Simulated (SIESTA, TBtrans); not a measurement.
## Green-function transport: 9 atomic layers of GaP(001), P-terminated, between Pt(100) leads (relaxed at zero bias, lead layers held)

Aim: how much does the transmission of 9 atomic layers of GaP(001), P-terminated, between Pt(100) leads (relaxed at zero bias, lead layers held) hang on the level of theory, and what does each level cost? The current runs along the third cell vector; the first and last atoms are layers of the leads.

Method: PBE, numerical atomic orbitals (DZP), PseudoDojo norm-conserving files converted to PSML; other levels are named step by step, in the first sound run; inputs show where later runs differ, in SIESTA 5.4.2 and TBtrans 5.4.2.

## 1. Set-up

The cell holds 35 atoms: 26 Pt, 5 P and 4 Ga. Cell: a = 3.970 Å, b = 3.970 Å, c = 37.724 Å, α = 90.0°, β = 90.0°, γ = 90.0°. Regions: left electrode layer, 8 atoms (8 Pt); scattering region, 19 atoms (10 Pt, 5 P and 4 Ga); right electrode layer, 8 atoms (8 Pt). The structure's axis is c.

## 2. Relaxation with the leads held

Contact distances set the coupling to the leads, so they are relaxed before any transport step; the lead layers are held so that they stay copies of the electrode cell.

RELAX.fdf reads:

```
SystemLabel RELAX
NumberOfAtoms 35
NumberOfSpecies 3
%block ChemicalSpeciesLabel
  1 78 Pt
  2 15 P
  3 31 Ga
%endblock ChemicalSpeciesLabel
LatticeConstant 1.0 Ang
%block LatticeVectors
  3.970000 0.000000 0.000000
  0.000000 3.970000 0.000000
  0.000000 0.000000 37.724407
%endblock LatticeVectors
AtomicCoordinatesFormat Ang
%block AtomicCoordinatesAndAtomicSpecies
  0.000000 0.000000 0.992500 1
  1.985000 1.985000 0.992500 1
  1.985000 0.000000 2.977500 1
  0.000000 1.985000 2.977500 1
  0.000000 0.000000 4.962500 1
  1.985000 1.985000 4.962500 1
  1.985000 0.000000 6.947500 1
  0.000000 1.985000 6.947500 1
  0.000000 0.000000 8.932500 1
  1.985000 1.985000 8.932500 1
  1.985000 0.000000 10.917500 1
  0.000000 1.985000 10.917500 1
  0.000000 0.000000 12.453688 2
  1.985000 0.000000 13.807692 3
  1.985000 1.985000 15.161696 2
  0.000000 1.985000 16.515700 3
  0.000000 0.000000 17.869703 2
  1.985000 0.000000 19.223707 3
  1.985000 1.985000 20.577711 2
  0.000000 1.985000 21.931715 3
  0.000000 0.000000 23.285718 2
  1.985000 0.000000 24.821907 1
  0.000000 1.985000 24.821907 1
  0.000000 0.000000 26.806907 1
  1.985000 1.985000 26.806907 1
  1.985000 0.000000 28.791907 1
  0.000000 1.985000 28.791907 1
  0.000000 0.000000 30.776907 1
  1.985000 1.985000 30.776907 1
  1.985000 0.000000 32.761907 1
  0.000000 1.985000 32.761907 1
  0.000000 0.000000 34.746907 1
  1.985000 1.985000 34.746907 1
  1.985000 0.000000 36.731907 1
  0.000000 1.985000 36.731907 1
%endblock AtomicCoordinatesAndAtomicSpecies
XC.Functional GGA
XC.Authors PBE
PAO.BasisSize DZP
PAO.EnergyShift 0.01 Ry
PAO.SplitNorm 0.15
Mesh.Cutoff 200 Ry
ElectronicTemperature 1200 K
Spin non-polarized
MaxSCFIterations 100
SCF.MustConverge false
SCF.DM.Tolerance 0.001
SCF.H.Tolerance 0.01 eV
SCF.Mixer.Method Pulay
SCF.Mixer.Weight 0.1
SCF.Mixer.History 8
WriteMullikenPop 1
%block kgrid.MonkhorstPack
  4 0 0 0.0
  0 4 0 0.0
  0 0 1 0.0
%endblock kgrid.MonkhorstPack
Diag.ParallelOverK true
MD.TypeOfRun Broyden
MD.Steps 14
MD.MaxForceTol 0.1 eV/Ang
MD.MaxDispl 0.15 Ang
Geometry.Must.Converge false
WriteForces true
WriteMDXmol true
%block Geometry.Constraints
  atom [1 -- 8]
  atom [28 -- 35]
%endblock Geometry.Constraints
```

Run with:

```sh
$ OMP_NUM_THREADS=1 mpirun -n 4 siesta RELAX.fdf > relax.out
```

Output:

```text
[set-up: chosen lines alone; mixer, timer, moment and ruler lines and repeats of a warning are left out throughout]
                           *  WELCOME TO SIESTA  *
reinit: Reading from file RELAX.fdf
reinit: System Label: RELAX
Semicore shell(s) with  8 electrons included in the valence for Pt
Semicore shell(s) with 10 electrons included in the valence for Ga
%block PAO.Basis                 # Define Basis set
# WARNING: This information might be incomplete!
Pt                    5                    # Species label, number of l-shells
 n=5   0   1                         # n, l, Nzeta
   2.496
   1.000
 n=6   0   2                         # n, l, Nzeta
   6.393      4.658
   1.000      1.000
 n=5   1   1                         # n, l, Nzeta
   2.949
   1.000
 n=6   1   1                         # n, l, Nzeta
   6.393
   1.000
 n=5   2   2                         # n, l, Nzeta
   4.859      3.270
   1.000      1.000
P                     2                    # Species label, number of l-shells
 n=3   0   2                         # n, l, Nzeta
   4.859      3.414
   1.000      1.000
 n=3   1   2 P   1                   # n, l, Nzeta, Polarization, NzetaPol
   6.081      4.321
   1.000      1.000
Ga                    4                    # Species label, number of l-shells
 n=4   0   2                         # n, l, Nzeta
   5.761      4.135
   1.000      1.000
 n=4   1   2                         # n, l, Nzeta
   7.969      5.866
   1.000      1.000
 n=3   2   1                         # n, l, Nzeta
   3.094
   1.000
 n=4   2   1                         # n, l, Nzeta
   7.969
   1.000
%endblock PAO.Basis
siesta: System type = bulk
initatomlists: Number of atoms, orbitals, and projectors:     35   631   994
redata: Spin configuration                          = none
redata: Mesh Cutoff                                 =   200.0000 Ry
redata: Max. number of SCF Iter                     =      100
Total number of electrons:   545.000000
siesta: k-grid: Number of k-points = 11
  [ 1 -- 8 ]
  [ 28 -- 35 ]
                        Begin Broyden opt. move =      0
Attempting to read DM from file... Failed...
InitMesh: MESH = 36 x 36 x 324 = 419904
InitMesh: Mesh cutoff (required, used) =   200.000   203.867 Ry
[...]
iscf     Eharris(eV)        E_KS(eV)     FreeEng(eV)     dDmax    Ef(eV) dHmax(eV)
   scf:    1   -90601.341748   -97957.564527   -97959.123749  1.002933  0.075414423.149138
   scf:    2  1032357.297225   255135.598720   255134.983779 53.607298 -3.824734**********
   scf:    3   -86446.823824   -96523.842952   -96524.391123 53.911957 -1.130369255.867498
   scf:    4   -97878.318961  -100573.638133  -100574.892205  1.549025 -1.703881240.232349
   scf:    5  -101534.389033  -101177.196035  -101178.528787  0.224111 -1.817210142.033881
   scf:    6  -101228.486670  -101251.628746  -101252.960359  0.097388 -1.812208127.877085
   scf:    7   -97921.663618  -100701.254639  -100702.395978  0.514919 -1.530338231.540641
   scf:    8  -100212.335629  -101415.836804  -101417.217840  0.382339 -1.888813 97.462561
   scf:    9  -101431.169768  -101587.054279  -101588.564664  0.198648 -1.953283 41.407771
   scf:   10  -101287.794818  -101535.246417  -101536.662684  0.154634 -2.011863 68.147533
   scf:   11  -100893.808222  -101456.000347  -101457.377131  0.382164 -2.372919101.973216
   scf:   12  -101545.004261  -101620.879547  -101622.420135  0.187340 -2.456600 18.447402
[... 87 or more further cycles, with the geometry moves between them ...]
   scf:    4  -101637.087913  -101625.042254  -101626.553691  0.065915 -2.554424 11.388481
   scf:    5  -101625.945109  -101626.657457  -101628.171449  0.012780 -2.558279  8.935225
   scf:    6  -101628.122151  -101627.569667  -101629.085017  0.007805 -2.556170  5.533734
   scf:    7  -101628.286874  -101627.990131  -101629.505693  0.003635 -2.555820  3.755690
   scf:    8  -101628.247895  -101628.133577  -101629.649521  0.001464 -2.554356  2.607937
   scf:    9  -101628.243509  -101628.193748  -101629.709971  0.000973 -2.553618  1.842123
   scf:   10  -101628.260352  -101628.253148  -101629.770368  0.002182 -2.551488  0.128008
   scf:   11  -101628.253627  -101628.253479  -101629.770646  0.000164 -2.551197  0.066699
   scf:   12  -101628.253336  -101628.253456  -101629.770714  0.000142 -2.551126  0.017658
   scf:   13  -101628.253431  -101628.253445  -101629.770720  0.000086 -2.551061  0.012136
   scf:   14  -101628.253457  -101628.253453  -101629.770719  0.000023 -2.551071  0.013756
   scf:   15  -101628.253470  -101628.253463  -101629.770723  0.000034 -2.551063  0.006390
SCF Convergence by DM+H criterion
max |DM_out - DM_in|         :     0.0000335701
max |H_out - H_in|      (eV) :     0.0063898284
SCF cycle converged after 15 iterations
[...]
siesta: E_KS(eV) =          -101628.2535
[...]
Max    0.042022    constrained
[...]
outcoor: Relaxed atomic coordinates (Ang):
[...]
siesta: Final energy (eV):
siesta:  Band Struct. =  -16461.630975
siesta:       Kinetic =   33512.506617
siesta:       Hartree =  177803.448976
siesta:         Edftu =       0.000000
siesta:       Eso     =       0.000000
siesta:    Ext. field =       0.000000
siesta:         Exch. =  -18193.324205
siesta:         Corr. =   -1170.335329
siesta:     Bulk bias =       0.000000
siesta:   Exch.-corr. =  -19363.659534
siesta:  Ion-electron = -391761.363623
siesta:       Ion-ion =   98180.814102
siesta:       Ekinion =       0.000000
siesta: D3 dispersion =       0.000000
siesta:         Total = -101628.253463
siesta:         Fermi =      -2.551063
[...]
WARNING: BASIS_ENTHALPY and BASIS_HARRIS_ENTHALPY files are deprecated. They will be removed in future releases.
[...]
Job completed
Job completed
```

Wall time 6.1 min (4 MPI ranks of Arm Neoverse V2, shared host); peak memory 1.3 GiB.

Step by step:

```csv
step,energy less that of the first step (eV)
1,0.0000
2,-0.2067
3,-0.3999
4,-0.4112
```

The atoms that moved most (Å):

```csv
atom,dx,dy,dz,length
Pt12,0.000,0.000,0.114,0.114
Pt22,0.000,0.000,-0.114,0.114
P21,0.000,0.000,0.102,0.102
P13,0.000,0.000,-0.102,0.102
Pt25,0.000,0.000,0.042,0.042
Pt10,0.000,0.000,-0.035,0.035
Pt26,0.000,0.000,0.023,0.023
Pt11,0.000,0.000,0.018,0.018
```

Final coordinates:

```xyz
35
Lattice="3.9700 0.0000 0.0000 0.0000 3.9700 0.0000 0.0000 0.0000 37.7244" Properties=species:S:1:pos:R:3 pbc="T T T"
Pt    0.0000    0.0000    0.9925
Pt    1.9850    1.9850    0.9925
Pt    1.9850    0.0000    2.9775
Pt    0.0000    1.9850    2.9775
Pt    0.0000    0.0000    4.9625
Pt    1.9850    1.9850    4.9625
Pt    1.9850    0.0000    6.9475
Pt    0.0000    1.9850    6.9475
Pt    0.0000    0.0000    8.9486
Pt    1.9850    1.9850    8.8976
Pt    1.9850    0.0000   10.9351
Pt    0.0000    1.9850   11.0320
P     0.0000    0.0000   12.3520
Ga    1.9850    0.0000   13.8186
P     1.9850    1.9850   15.1521
Ga    0.0000    1.9850   16.5123
P     0.0000    0.0000   17.8697
Ga    1.9850    0.0000   19.2271
P     1.9850    1.9850   20.5873
Ga    0.0000    1.9850   21.9208
P     0.0000    0.0000   23.3878
Pt    1.9850    0.0000   24.7082
Pt    0.0000    1.9850   24.8055
Pt    0.0000    0.0000   26.7967
Pt    1.9850    1.9850   26.8484
Pt    1.9850    0.0000   28.8149
Pt    0.0000    1.9850   28.7981
Pt    0.0000    0.0000   30.7769
Pt    1.9850    1.9850   30.7769
Pt    1.9850    0.0000   32.7619
Pt    0.0000    1.9850   32.7619
Pt    0.0000    0.0000   34.7469
Pt    1.9850    1.9850   34.7469
Pt    1.9850    0.0000   36.7319
Pt    0.0000    1.9850   36.7319
```

This step gave:

- free energy: -101629.7707 eV
- Fermi energy: -2.551 eV
- orbitals: 631
- largest force component on a free atom: 0.04202 eV/Å
- geometry steps: 5

The path lists 4 of the run's 5 geometries; the energy of the last one is missing from the table. From the first geometry to the last the energy changes by -0.413 eV.

## 3. One principal layer of the lead

This step: PBE, numerical atomic orbitals (DZP), PseudoDojo norm-conserving files converted to PSML; periodic bulk run (SIESTA 5.4.2).

System of this step: principal layer of the lead. The cell holds 8 atoms: 8 Pt. Cell: a = 3.970 Å, b = 3.970 Å, c = 7.940 Å, α = 90.0°, β = 90.0°, γ = 90.0°. The structure's axis is c.

First the electrode alone: a periodic run of one principal layer, saved for the self-energies. Its Fermi level is the reference for all that follows.

ELEC.fdf reads:

```
SystemLabel ELEC
NumberOfAtoms 8
NumberOfSpecies 3
%block ChemicalSpeciesLabel
  1 78 Pt
  2 15 P
  3 31 Ga
%endblock ChemicalSpeciesLabel
LatticeConstant 1.0 Ang
%block LatticeVectors
  3.970000 0.000000 0.000000
  0.000000 3.970000 0.000000
  0.000000 0.000000 7.940000
%endblock LatticeVectors
AtomicCoordinatesFormat Ang
%block AtomicCoordinatesAndAtomicSpecies
  0.000000 0.000000 0.992500 1
  1.985000 1.985000 0.992500 1
  1.985000 0.000000 2.977500 1
  0.000000 1.985000 2.977500 1
  0.000000 0.000000 4.962500 1
  1.985000 1.985000 4.962500 1
  1.985000 0.000000 6.947500 1
  0.000000 1.985000 6.947500 1
%endblock AtomicCoordinatesAndAtomicSpecies
XC.Functional GGA
XC.Authors PBE
PAO.BasisSize DZP
PAO.EnergyShift 0.01 Ry
PAO.SplitNorm 0.15
Mesh.Cutoff 300 Ry
ElectronicTemperature 300 K
Spin non-polarized
MaxSCFIterations 200
SCF.MustConverge true
SCF.DM.Tolerance 0.0001
SCF.H.Tolerance 0.001 eV
SCF.Mixer.Method Pulay
SCF.Mixer.Weight 0.05
SCF.Mixer.History 10
WriteMullikenPop 1
%block kgrid.MonkhorstPack
  8 0 0 0.0
  0 8 0 0.0
  0 0 12 0.0
%endblock kgrid.MonkhorstPack
Diag.ParallelOverK true
TS.HS.Save true
TS.DE.Save true
```

Run with:

```sh
$ OMP_NUM_THREADS=1 mpirun -n 4 siesta ELEC.fdf > periodic.lead.out
```

Output:

```text
[set-up: chosen lines alone; mixer, timer, moment and ruler lines and repeats of a warning are left out throughout]
                           *  WELCOME TO SIESTA  *
reinit: Reading from file ELEC.fdf
reinit: System Label: ELEC
Semicore shell(s) with  8 electrons included in the valence for Pt
Semicore shell(s) with 10 electrons included in the valence for Ga
%block PAO.Basis                 # Define Basis set
# WARNING: This information might be incomplete!
Pt                    5                    # Species label, number of l-shells
 n=5   0   1                         # n, l, Nzeta
   2.496
   1.000
 n=6   0   2                         # n, l, Nzeta
   6.393      4.658
   1.000      1.000
 n=5   1   1                         # n, l, Nzeta
   2.949
   1.000
 n=6   1   1                         # n, l, Nzeta
   6.393
   1.000
 n=5   2   2                         # n, l, Nzeta
   4.859      3.270
   1.000      1.000
P                     2                    # Species label, number of l-shells
 n=3   0   2                         # n, l, Nzeta
   4.859      3.414
   1.000      1.000
 n=3   1   2 P   1                   # n, l, Nzeta, Polarization, NzetaPol
   6.081      4.321
   1.000      1.000
Ga                    4                    # Species label, number of l-shells
 n=4   0   2                         # n, l, Nzeta
   5.761      4.135
   1.000      1.000
 n=4   1   2                         # n, l, Nzeta
   7.969      5.866
   1.000      1.000
 n=3   2   1                         # n, l, Nzeta
   3.094
   1.000
 n=4   2   1                         # n, l, Nzeta
   7.969
   1.000
%endblock PAO.Basis
siesta: System type = bulk
initatomlists: Number of atoms, orbitals, and projectors:      8   152   256
redata: Spin configuration                          = none
redata: Mesh Cutoff                                 =   300.0000 Ry
redata: Max. number of SCF Iter                     =      200
Total number of electrons:   144.000000
siesta: k-grid: Number of k-points = 424
Attempting to read DM from file... Failed...
InitMesh: MESH = 48 x 48 x 90 = 207360
InitMesh: Mesh cutoff (required, used) =   300.000   355.096 Ry
[...]
iscf     Eharris(eV)        E_KS(eV)     FreeEng(eV)     dDmax    Ef(eV) dHmax(eV)
   scf:    1   -28371.127373   -28402.120645   -28402.149347  1.024533  0.466691  9.488851
   scf:    2   -28409.007988   -28405.614736   -28405.644278  0.077536  0.211273  8.510720
   scf:    3   -28426.274392   -28419.865586   -28419.902505  0.588561 -2.044163  0.101860
   scf:    4   -28419.871325   -28419.872344   -28419.909075  0.014690 -1.982768  0.155258
   scf:    5   -28419.874592   -28419.873744   -28419.911260  0.011533 -2.054573  0.011317
   scf:    6   -28419.873745   -28419.873745   -28419.911264  0.000118 -2.055221  0.009503
   scf:    7   -28419.873738   -28419.873744   -28419.911273  0.000676 -2.060501  0.000355
mix: Pulay -- inversion failed, > SVD [rank/size] 3 / 6
   scf:    8   -28419.873744   -28419.873744   -28419.911273  0.000019 -2.060435  0.000077
SCF Convergence by DM+H criterion
max |DM_out - DM_in|         :     0.0000192685
max |H_out - H_in|      (eV) :     0.0000774603
SCF cycle converged after 8 iterations
[...]
siesta: E_KS(eV) =           -28419.8737
[...]
Max    0.005025    constrained
[...]
siesta: Final energy (eV):
siesta:  Band Struct. =   -4672.665857
siesta:       Kinetic =    8100.713363
siesta:       Hartree =    4254.473955
siesta:         Edftu =       0.000000
siesta:       Eso     =       0.000000
siesta:    Ext. field =       0.000000
siesta:         Exch. =   -4855.865259
siesta:         Corr. =    -313.940213
siesta:     Bulk bias =       0.000000
siesta:   Exch.-corr. =   -5169.805471
siesta:  Ion-electron =  -17576.542011
siesta:       Ion-ion =  -18028.713579
siesta:       Ekinion =       0.000000
siesta: D3 dispersion =       0.000000
siesta:         Total =  -28419.873744
siesta:         Fermi =      -2.060435
[...]
WARNING: BASIS_ENTHALPY and BASIS_HARRIS_ENTHALPY files are deprecated. They will be removed in future releases.
[...]
Mulliken Atomic Populations:
Atom #   charge [q] valence [e]  Species
     1     0.000000   18.000000  Pt
     2    -0.000000   18.000000  Pt
     3     0.000000   18.000000  Pt
     4    -0.000000   18.000000  Pt
     5     0.000000   18.000000  Pt
     6    -0.000000   18.000000  Pt
     7     0.000000   18.000000  Pt
     8    -0.000000   18.000000  Pt
--------------------
 Total     0.000000
[...]
Job completed
Job completed
```

The job ended after 20 s (4 MPI ranks; peak memory 0.83 GiB).

This step gave:

| Quantity | Value |
| --- | --- |
| free energy | -28419.9113 eV |
| Fermi energy | -2.060 eV |
| orbitals | 152 |
| largest coupling past the next principal layer | 0 eV |

SIESTA lists orbital radii in bohr. The longest on the lead's atoms, 6.39 bohr, is 3.38 Å, so two such orbitals overlap up to 6.77 Å; the nearest atoms of layers two apart are 10.12 Å apart. The projectors of the pseudopotentials let the Hamiltonian reach a little farther than the overlap.

A principal layer may touch only the next one. The stored Hamiltonian has no element past the next layer.

[end of part 1 of 3]

[Logs are printed without paths, hosts, clocks, repeated set-up lines and the standing remarks that a program may print on its own settings, such as how far it seeks lower states.]

[Hosts, paths, dates, database ids (printed as entryN), source tags and the programs' standing remarks are cut or masked in the printed files.]

[The hand estimate by Mott's formula is printed only where it lies within 25 % of the full integral.]
